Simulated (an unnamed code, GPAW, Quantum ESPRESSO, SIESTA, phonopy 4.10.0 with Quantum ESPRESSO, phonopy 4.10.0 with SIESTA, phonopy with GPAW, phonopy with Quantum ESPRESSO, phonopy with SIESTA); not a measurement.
# Li3SCl (Pm-3m): modes at Γ in several programs

Is this structure of Li3SCl (Pm-3m) stable at the zone centre, and do the programs agree?

Program: Quantum ESPRESSO 7.5. Level of theory: DFT PBE, scalar-relativistic, plane waves, PseudoDojo norm-conserving pseudopotentials (first level). Results are calculated unless marked as measured.

Most raw output is cut from this account.

The structure was built from a prototype and need not be the compound's stable phase.

**1. The structure**

Symmetry: Pm-3m, No. 221, cubic system. The conventional cell has a = 4.940 Å, b = 4.940 Å, c = 4.940 Å, α = 90.00°, β = 90.00°, γ = 90.00°. Nearest to Cl lie 12 Li at 3.49 Å. Nearest to S lie 6 Li at 2.47 Å. Nearest to Li lie 2 S at 2.47 Å. Farther neighbours and most contacts between anions are not listed.

**2. A first look**

A cheap run with smearing and empty bands tells whether the crystal has a gap, which sets the smearing width and the k meshes later on.

This step: DFT PBE, scalar-relativistic, plane waves, PAW; PAW set soft_1 (unnamed code).

The input, input.yaml:

```yaml
crystal:
  lattice:
    - [4.94, 0.0, 0.0]
    - [0.0, 4.94, 0.0]
    - [0.0, 0.0, 4.94]
  atoms:
    - { symbol: Cl, position: [0.0, 0.0, 0.0] }
    - { symbol: S, position: [0.5, 0.5, 0.5] }
    - { symbol: Li, position: [0.5, 0.5, 0.0] }
    - { symbol: Li, position: [0.5, 0.0, 0.5] }
    - { symbol: Li, position: [0.0, 0.5, 0.5] }
kpoints:
  mp_grid: { grid: [4, 4, 4] }
hamiltonian:
  xc: pbe
  pseudopotentials: { kind: paw, paw: { folder: soft_1 } }
scf:
  occupations: { method: gaussian, width: 0.1 }
output:
  forces: true
  stress: true
  eigenvalues: true
```

Run with:

```bash
$ dft run input.yaml --threads 2 --pin off --max-ram 5120MiB --backend cpu --events-out ev --progress --plain --runs-dir out
```

Run time: 2 s. Hardware: 2 threads of AMD EPYC 7B13 (Zen 3), shared host; peak memory 0.35 GiB.

Worked out from the results:

| Property | Result |
| --- | --- |
| pressure | -4.039 GPa |
| gap on the k-mesh | 3.482 eV |
| volume per atom | 24.11 Å³ |

A gap of 3.5 eV opens on this mesh, so the crystal is taken as an insulator; the start stands at -4.0 GPa.

**3. Relaxing the cell, Quantum ESPRESSO PBE**

A level has its own equilibrium cell, which is sought here; levels that aren't relaxed below take the first one's cell. Plane waves with PseudoDojo NC potentials: the basis doesn't move with the atoms and converges with the cutoff.

This step: DFT PBE, scalar-relativistic, plane waves, PseudoDojo norm-conserving pseudopotentials (Quantum ESPRESSO 7.5).

The input, relax.py:

```python
import os
import numpy as np
from ase.io import read, write
from ase.calculators.espresso import Espresso, EspressoProfile
from ase.constraints import FixSymmetry
from ase.optimize import BFGS
from ase.filters import FrechetCellFilter

def calculator(label):
    return Espresso(profile=EspressoProfile(command='mpirun -n 2 pw.x -nk 2', pseudo_dir=os.path.abspath('pseudo')), directory=label,
                    pseudopotentials={'Cl': 'Cl.upf', 'S': 'S.upf', 'Li': 'Li.upf'}, kpts=(4, 4, 4),
                    input_data=dict(ecutwfc=77.0, ecutrho=308.0, occupations='smearing', smearing='gaussian', degauss=0.002, conv_thr=1e-10,
                                    mixing_beta=0.7, electron_maxstep=200, tprnfor=True, tstress=True))

atoms = read('POSCAR')
atoms.set_constraint(FixSymmetry(atoms, symprec=1e-3))
atoms.calc = calculator('relax')
opt = BFGS(FrechetCellFilter(atoms), trajectory='relax.traj')
if not opt.run(fmax=0.002, steps=80):
    raise RuntimeError('relaxation not converged')
print('cell', atoms.cell.cellpar().round(4), 'volume per atom', round(atoms.get_volume() / len(atoms), 4))
```

The input, POSCAR:

```
Cl S  Li
 1.0000000000000000
     4.9400000000000004    0.0000000000000000    0.0000000000000000
     0.0000000000000000    4.9400000000000004    0.0000000000000000
     0.0000000000000000    0.0000000000000000    4.9400000000000004
 Cl  S   Li 
   1   1   3
Direct
  0.0000000000000000  0.0000000000000000  0.0000000000000000
  0.5000000000000000  0.5000000000000000  0.5000000000000000
  0.5000000000000000  0.5000000000000000  0.0000000000000000
  0.5000000000000000  0.0000000000000000  0.5000000000000000
  0.0000000000000000  0.5000000000000000  0.5000000000000000
```

Run with:

```bash
$ python relax.py
```

The steps of the relaxation:

| step | energy less that of the first step (eV) | volume (Å³) |
| --- | --- | --- |
| 1 | 0.0000 | 120.55 |
| 2 | -0.0156 | 119.93 |
| 3 | -0.2863 | 106.37 |
| 4 | -0.3524 | 94.61 |
| 5 | -0.3573 | 97.07 |
| 6 | -0.3573 | 96.86 |

```
conventional cell, symmetrised  before  after   change
                         a (Å)   4.940  4.592   -7.0 %
                         b (Å)   4.940  4.592   -7.0 %
                         c (Å)   4.940  4.592   -7.0 %
              volume (Å³/atom)   24.11  19.37  -19.7 %
```

The relaxed structure:

```xyz
5
Lattice="4.5925 0.0000 0.0000 0.0000 4.5925 0.0000 0.0000 0.0000 4.5925" Properties=species:S:1:pos:R:3 pbc="T T T"
Cl    0.0000    0.0000    0.0000
S     2.2962    2.2962    2.2962
Li    2.2962    2.2962    0.0000
Li    2.2962    0.0000    2.2962
Li    0.0000    2.2962    2.2962
```

Worked out from the results:

| Item | Value |
| --- | --- |
| volume per atom | 19.37 Å³ |

The cutoff is raised for this step, since the stress converges more slowly than the forces and a low one would shrink the cell.

**4. Displaced cells, Quantum ESPRESSO PBE (own cell)**

At the zone centre all cells move alike, so single atoms of the unit cell are moved, by 0.01 Å along the few directions that symmetry leaves unlike.

The input, forces.py:

```python
import os
import numpy as np
from ase.io import read, write
from ase.calculators.espresso import Espresso, EspressoProfile
from glob import glob

def calculator(label):
    return Espresso(profile=EspressoProfile(command='mpirun -n 2 pw.x -nk 2', pseudo_dir=os.path.abspath('pseudo')), directory=label,
                    pseudopotentials={'Cl': 'Cl.upf', 'S': 'S.upf', 'Li': 'Li.upf'}, kpts=(4, 4, 4),
                    input_data=dict(ecutwfc=66.0, ecutrho=264.0, occupations='smearing', smearing='gaussian', degauss=0.002, conv_thr=1e-10,
                                    mixing_beta=0.7, electron_maxstep=200, tprnfor=True, tstress=False))

forces = []
for name in sorted(glob('POSCAR-*')):
    atoms = read(name, format='vasp')
    atoms.calc = calculator(name.replace('POSCAR', 'disp'))
    forces.append(atoms.get_forces())
    print(name, 'energy', round(atoms.get_potential_energy(), 6), 'eV  largest force', round(float(abs(forces[-1]).max()), 5), 'eV/A', flush=True)
np.save('forces.npy', np.array(forces))
```

The input, POSCAR:

```
Cl S  Li
 1.0000000000000000
     4.5924936000000027    0.0000000000000000    0.0000000000000000
     0.0000000000000000    4.5924936000000027    0.0000000000000000
     0.0000000000000000    0.0000000000000000    4.5924936000000027
 Cl  S   Li 
   1   1   3
Direct
  0.0000000000000000  0.0000000000000000  0.0000000000000000
  0.5000000000000000  0.5000000000000000  0.5000000000000000
  0.5000000000000000  0.5000000000000000  0.0000000000000000
  0.5000000000000000  0.0000000000000000  0.5000000000000000
  0.0000000000000000  0.5000000000000000  0.5000000000000000
```

The input, displace.py:

```python
import phonopy
from phonopy.interface.calculator import read_crystal_structure, write_supercells_with_displacements

cell, info = read_crystal_structure('POSCAR', interface_mode='vasp')
ph = phonopy.Phonopy(cell, supercell_matrix=[1, 1, 1], primitive_matrix='P')
ph.generate_displacements(distance=0.01)
write_supercells_with_displacements('vasp', ph.supercell, ph.supercells_with_displacements)
ph.save('phonopy_disp.yaml')
print(len(ph.supercells_with_displacements), 'displaced supercells of', len(ph.supercell), 'atoms')
```

Run with:

```bash
$ python displace.py
$ python forces.py
```

The largest force components lie between 0.012 and 0.073 eV/Å.

**5. From forces to phonons, Quantum ESPRESSO PBE (own cell)**

Forces over shifts give the constants, symmetry fills in the rest, and the drift of the forces is removed so that the acoustic modes vanish at Γ.

The input, phonons.py:

```python
import numpy as np
import phonopy

ph = phonopy.load('phonopy_disp.yaml', produce_fc=False, is_nac=False)
f = np.load('forces.npy')
ph.forces = f - f.mean(axis=1, keepdims=True)
ph.produce_force_constants()
ph.symmetrize_force_constants()
ph.run_qpoints([[0, 0, 0]])
print('THz', np.round(ph.qpoints.frequencies[0], 3))
ph.set_irreps([0, 0, 0], degeneracy_tolerance=0.05)
ph.show_irreps()
```

Run with:

```bash
$ python phonons.py
```

Worked out from the results:

```
highest optical zone-centre mode (no LO-TO term) : 560.7 cm⁻¹
lowest optical zone-centre mode                  : -147.3 cm⁻¹
```

No LO-TO term; unit eigenvectors of the mass-weighted matrix. The modes at Γ (shares of kinetic energy by element, %) (negative means imaginary):

```
mode  frequency (cm⁻¹)  symmetry  Cl %  S %  Li %
   1            -147.3       T1u    34    0    66
   2            -147.3       T1u    34    0    66
   3            -147.3       T1u    34    0    66
   4            -122.6       T2u     0    0   100
   5            -122.6       T2u     0    0   100
   6            -122.6       T2u     0    0   100
   7               0.0       T1u    40   36    24
   8               0.0       T1u    40   36    24
   9               0.0       T1u    40   36    24
  10             173.3       T1u    26   48    26
  11             173.3       T1u    26   48    26
  12             173.3       T1u    26   48    26
  13             560.7       T1u     0   15    85
  14             560.7       T1u     0   15    85
  15             560.7       T1u     0   15    85
```

Displacements in mode 1 (-147.3 cm⁻¹), the largest set to 1:
```
Cl1  0.00 -0.05  0.45
S2   0.00  0.00 -0.04
Li3  0.00  0.11 -0.12
Li4  0.00  0.01 -1.00
Li5  0.00  0.11 -1.00
```

Displacements in mode 13 (560.7 cm⁻¹), the largest set to 1:
```
Cl1  0.00  0.00  0.00
S2   0.00 -0.09 -0.20
Li3  0.00 -0.02  1.00
Li4  0.00  0.47 -0.04
Li5  0.00 -0.02 -0.04
```

The lowest optical mode at Γ is imaginary, 147i cm⁻¹.

**6. The level's own cell, SIESTA PBE DZP**

A level has its own equilibrium cell, which is sought here; levels that aren't relaxed below take the first one's cell. Strictly confined atomic orbitals (DZP) keep the basis small; forces then carry an error of the basis and a ripple from the real-space grid.

This step: DFT PBE, numerical atomic orbitals (DZP), PseudoDojo norm-conserving pseudopotentials converted to PSML (SIESTA 5.4.2).

The input, relax.py:

```python
import os
import numpy as np
from ase.io import read, write
from ase.units import Rydberg
from ase.calculators.siesta import Siesta
from ase.calculators.siesta.parameters import Species
from ase.constraints import FixSymmetry
from ase.optimize import BFGS
from ase.filters import FrechetCellFilter

def calculator(label):
    return Siesta(label='siesta', directory=label, command='mpirun -n 2 siesta < PREFIX.fdf > PREFIX.out', xc='PBE', basis_set='DZP',
                  energy_shift=0.005 * Rydberg, mesh_cutoff=800 * Rydberg, spin='non-polarized', pseudo_path=os.path.abspath('pseudo'), symlink_pseudos=True,
                  species=[Species(symbol=e, basis_set='DZP', pseudopotential=e + '.psml') for e in ['Cl', 'S', 'Li']],
                  fdf_arguments={'kgrid.MonkhorstPack': ['4 0 0 0.0', '0 4 0 0.0', '0 0 4 0.0'], 'SCF.DM.Tolerance': 1e-6, 'MaxSCFIterations': 200, 'SCF.MustConverge': True,
                                 'ElectronicTemperature': '0.01 eV', 'SCF.Mixer.Weight': 0.2, 'SCF.Mixer.History': 8, 'Diag.ParallelOverK': True, 'PAO.Polarization.NonPerturbative': True,
                                 'Grid.CellSampling': ['0.5 0.5 0.0', '0.5 0.0 0.5', '0.0 0.5 0.5']})

atoms = read('POSCAR')
atoms.set_constraint(FixSymmetry(atoms, symprec=1e-3))
atoms.calc = calculator('relax')
opt = BFGS(FrechetCellFilter(atoms), trajectory='relax.traj')
if not opt.run(fmax=0.002, steps=80):
    raise RuntimeError('relaxation not converged')
print('cell', atoms.cell.cellpar().round(4), 'volume per atom', round(atoms.get_volume() / len(atoms), 4))
```

POSCAR is that of step 4.

Run with:

```bash
$ python relax.py
```

No atom moved by 0.005 Å in the relaxation.

Worked out from the results:

* volume per atom: 19.40 Å³

Its volume is 0.1 % above that of the first level.

**7. Forces on displaced atoms, SIESTA PBE DZP (own cell)**

The input, forces.py:

```python
import os
import numpy as np
from ase.io import read, write
from ase.units import Rydberg
from ase.calculators.siesta import Siesta
from ase.calculators.siesta.parameters import Species
from glob import glob

def calculator(label):
    return Siesta(label='siesta', directory=label, command='mpirun -n 2 siesta < PREFIX.fdf > PREFIX.out', xc='PBE', basis_set='DZP',
                  energy_shift=0.005 * Rydberg, mesh_cutoff=800 * Rydberg, spin='non-polarized', pseudo_path=os.path.abspath('pseudo'), symlink_pseudos=True,
                  species=[Species(symbol=e, basis_set='DZP', pseudopotential=e + '.psml') for e in ['Cl', 'S', 'Li']],
                  fdf_arguments={'kgrid.MonkhorstPack': ['4 0 0 0.0', '0 4 0 0.0', '0 0 4 0.0'], 'SCF.DM.Tolerance': 1e-6, 'MaxSCFIterations': 200, 'SCF.MustConverge': True,
                                 'ElectronicTemperature': '0.01 eV', 'SCF.Mixer.Weight': 0.2, 'SCF.Mixer.History': 8, 'Diag.ParallelOverK': True, 'PAO.Polarization.NonPerturbative': True,
                                 'Grid.CellSampling': ['0.5 0.5 0.0', '0.5 0.0 0.5', '0.0 0.5 0.5']})

forces = []
for name in sorted(glob('POSCAR-*')):
    atoms = read(name, format='vasp')
    atoms.calc = calculator(name.replace('POSCAR', 'disp'))
    forces.append(atoms.get_forces())
    print(name, 'energy', round(atoms.get_potential_energy(), 6), 'eV  largest force', round(float(abs(forces[-1]).max()), 5), 'eV/A', flush=True)
np.save('forces.npy', np.array(forces))
```

The input, POSCAR:

```
Cl S  Li
 1.0000000000000000
     4.5944307999999987    0.0000000000000000    0.0000000000000000
     0.0000000000000000    4.5944307999999987    0.0000000000000000
     0.0000000000000000    0.0000000000000000    4.5944307999999987
 Cl  S   Li 
   1   1   3
Direct
  0.0000000000000000  0.0000000000000000  0.0000000000000000
  0.4999999999999999  0.4999999999999999  0.4999999999999999
  0.4999999999999999  0.4999999999999999  0.0000000000000000
  0.4999999999999999  0.0000000000000000  0.4999999999999999
  0.0000000000000000  0.4999999999999999  0.4999999999999999
```

displace.py is that of step 4.

Run with:

```bash
$ python displace.py
$ python forces.py
```

Worked out from the results:

```yaml
net_force_left_over_by_displaced_cell: 2.00e-5, 3.00e-5, 9.00e-5 eV/Å
```

The largest force components lie between 0.012 and 0.081 eV/Å.

**8. From forces to phonons, SIESTA PBE DZP (own cell)**

phonons.py is that of step 5.

Run with:

```bash
$ python phonons.py
```

Numbers from this step:

```yaml
highest_optical_zone_centre_mode_no_lo_to_term: 594.3 cm⁻¹
lowest_optical_zone_centre_mode: -131.8 cm⁻¹
```

No LO-TO term; unit eigenvectors of the mass-weighted matrix. The modes at Γ (shares of kinetic energy by element, %) (negative means imaginary):

```
mode  frequency (cm⁻¹)  symmetry  Cl %  S %  Li %
   1            -131.8       T1u    33    0    66
   2            -131.8       T1u    33    0    66
   3            -131.8       T1u    33    0    66
   4            -122.2       T2u     0    0   100
   5            -122.2       T2u     0    0   100
   6            -122.2       T2u     0    0   100
   7               0.0       T1u    40   36    24
   8               0.0       T1u    40   36    24
   9               0.0       T1u    40   36    24
  10             170.6       T1u    26   48    26
  11             170.6       T1u    26   48    26
  12             170.6       T1u    26   48    26
  13             594.3       T1u     0   16    84
  14             594.3       T1u     0   16    84
  15             594.3       T1u     0   16    84
```

Displacements in mode 2 (-131.8 cm⁻¹), the largest set to 1:
```
Cl1  0.00  0.00  0.44
S2   0.00  0.00 -0.04
Li3  0.00  0.00 -0.11
Li4  0.00  0.00 -1.00
Li5  0.00  0.00 -1.00
```

Displacements in mode 6 (-122.2 cm⁻¹), the largest set to 1:
```
Cl1  0.00  0.00  0.00
S2   0.00  0.00  0.00
Li3  0.05 -1.00  0.00
Li4 -0.05  0.00  0.34
Li5  0.00  1.00 -0.34
```

The highest optical mode goes from 561 cm⁻¹ in the first level to 594 cm⁻¹, in a cell 0.1 % larger, far more than the cell should explain.

**9. Side by side: Quantum ESPRESSO PBE PseudoDojo 66 (own cell) and SIESTA PBE DZP (own cell)**

Both runs label their modes, so like is set beside like.

Numbers from this step:

- root-mean-square difference: 18.54 cm⁻¹
- largest difference: 33.62 cm⁻¹

Optical modes, paired by symmetry label. Frequencies side by side, by row:

```csv
q (reciprocal lattice),mode,Quantum ESPRESSO PBE PseudoDojo 66 (own cell) (cm⁻¹),SIESTA PBE DZP (own cell) (cm⁻¹)
0 0 0,1,-147.3,-131.8
0 0 0,2,-147.3,-131.8
0 0 0,3,-147.3,-131.8
0 0 0,4,-122.6,-122.2
0 0 0,5,-122.6,-122.2
0 0 0,6,-122.6,-122.2
0 0 0,10,173.3,170.6
0 0 0,11,173.3,170.6
0 0 0,12,173.3,170.6
0 0 0,13,560.7,594.3
0 0 0,14,560.7,594.3
0 0 0,15,560.7,594.3
```

The largest difference on the solved modes is 33.6 cm⁻¹, 6.0 % of the first level's highest frequency, on a mode that goes from 561 to 594 cm⁻¹.

(Part 1 of 2 ends here.)

[Host names and launcher messages were left out of these logs when they were recorded.]

[Logs are printed without paths, hosts, clocks, repeated set-up lines and the standing remarks that a program may print on its own settings, such as how far it seeks lower states.]

[Hosts, paths, dates, database ids (printed as entryN), source tags and the programs' standing remarks are cut or masked in the printed files.]
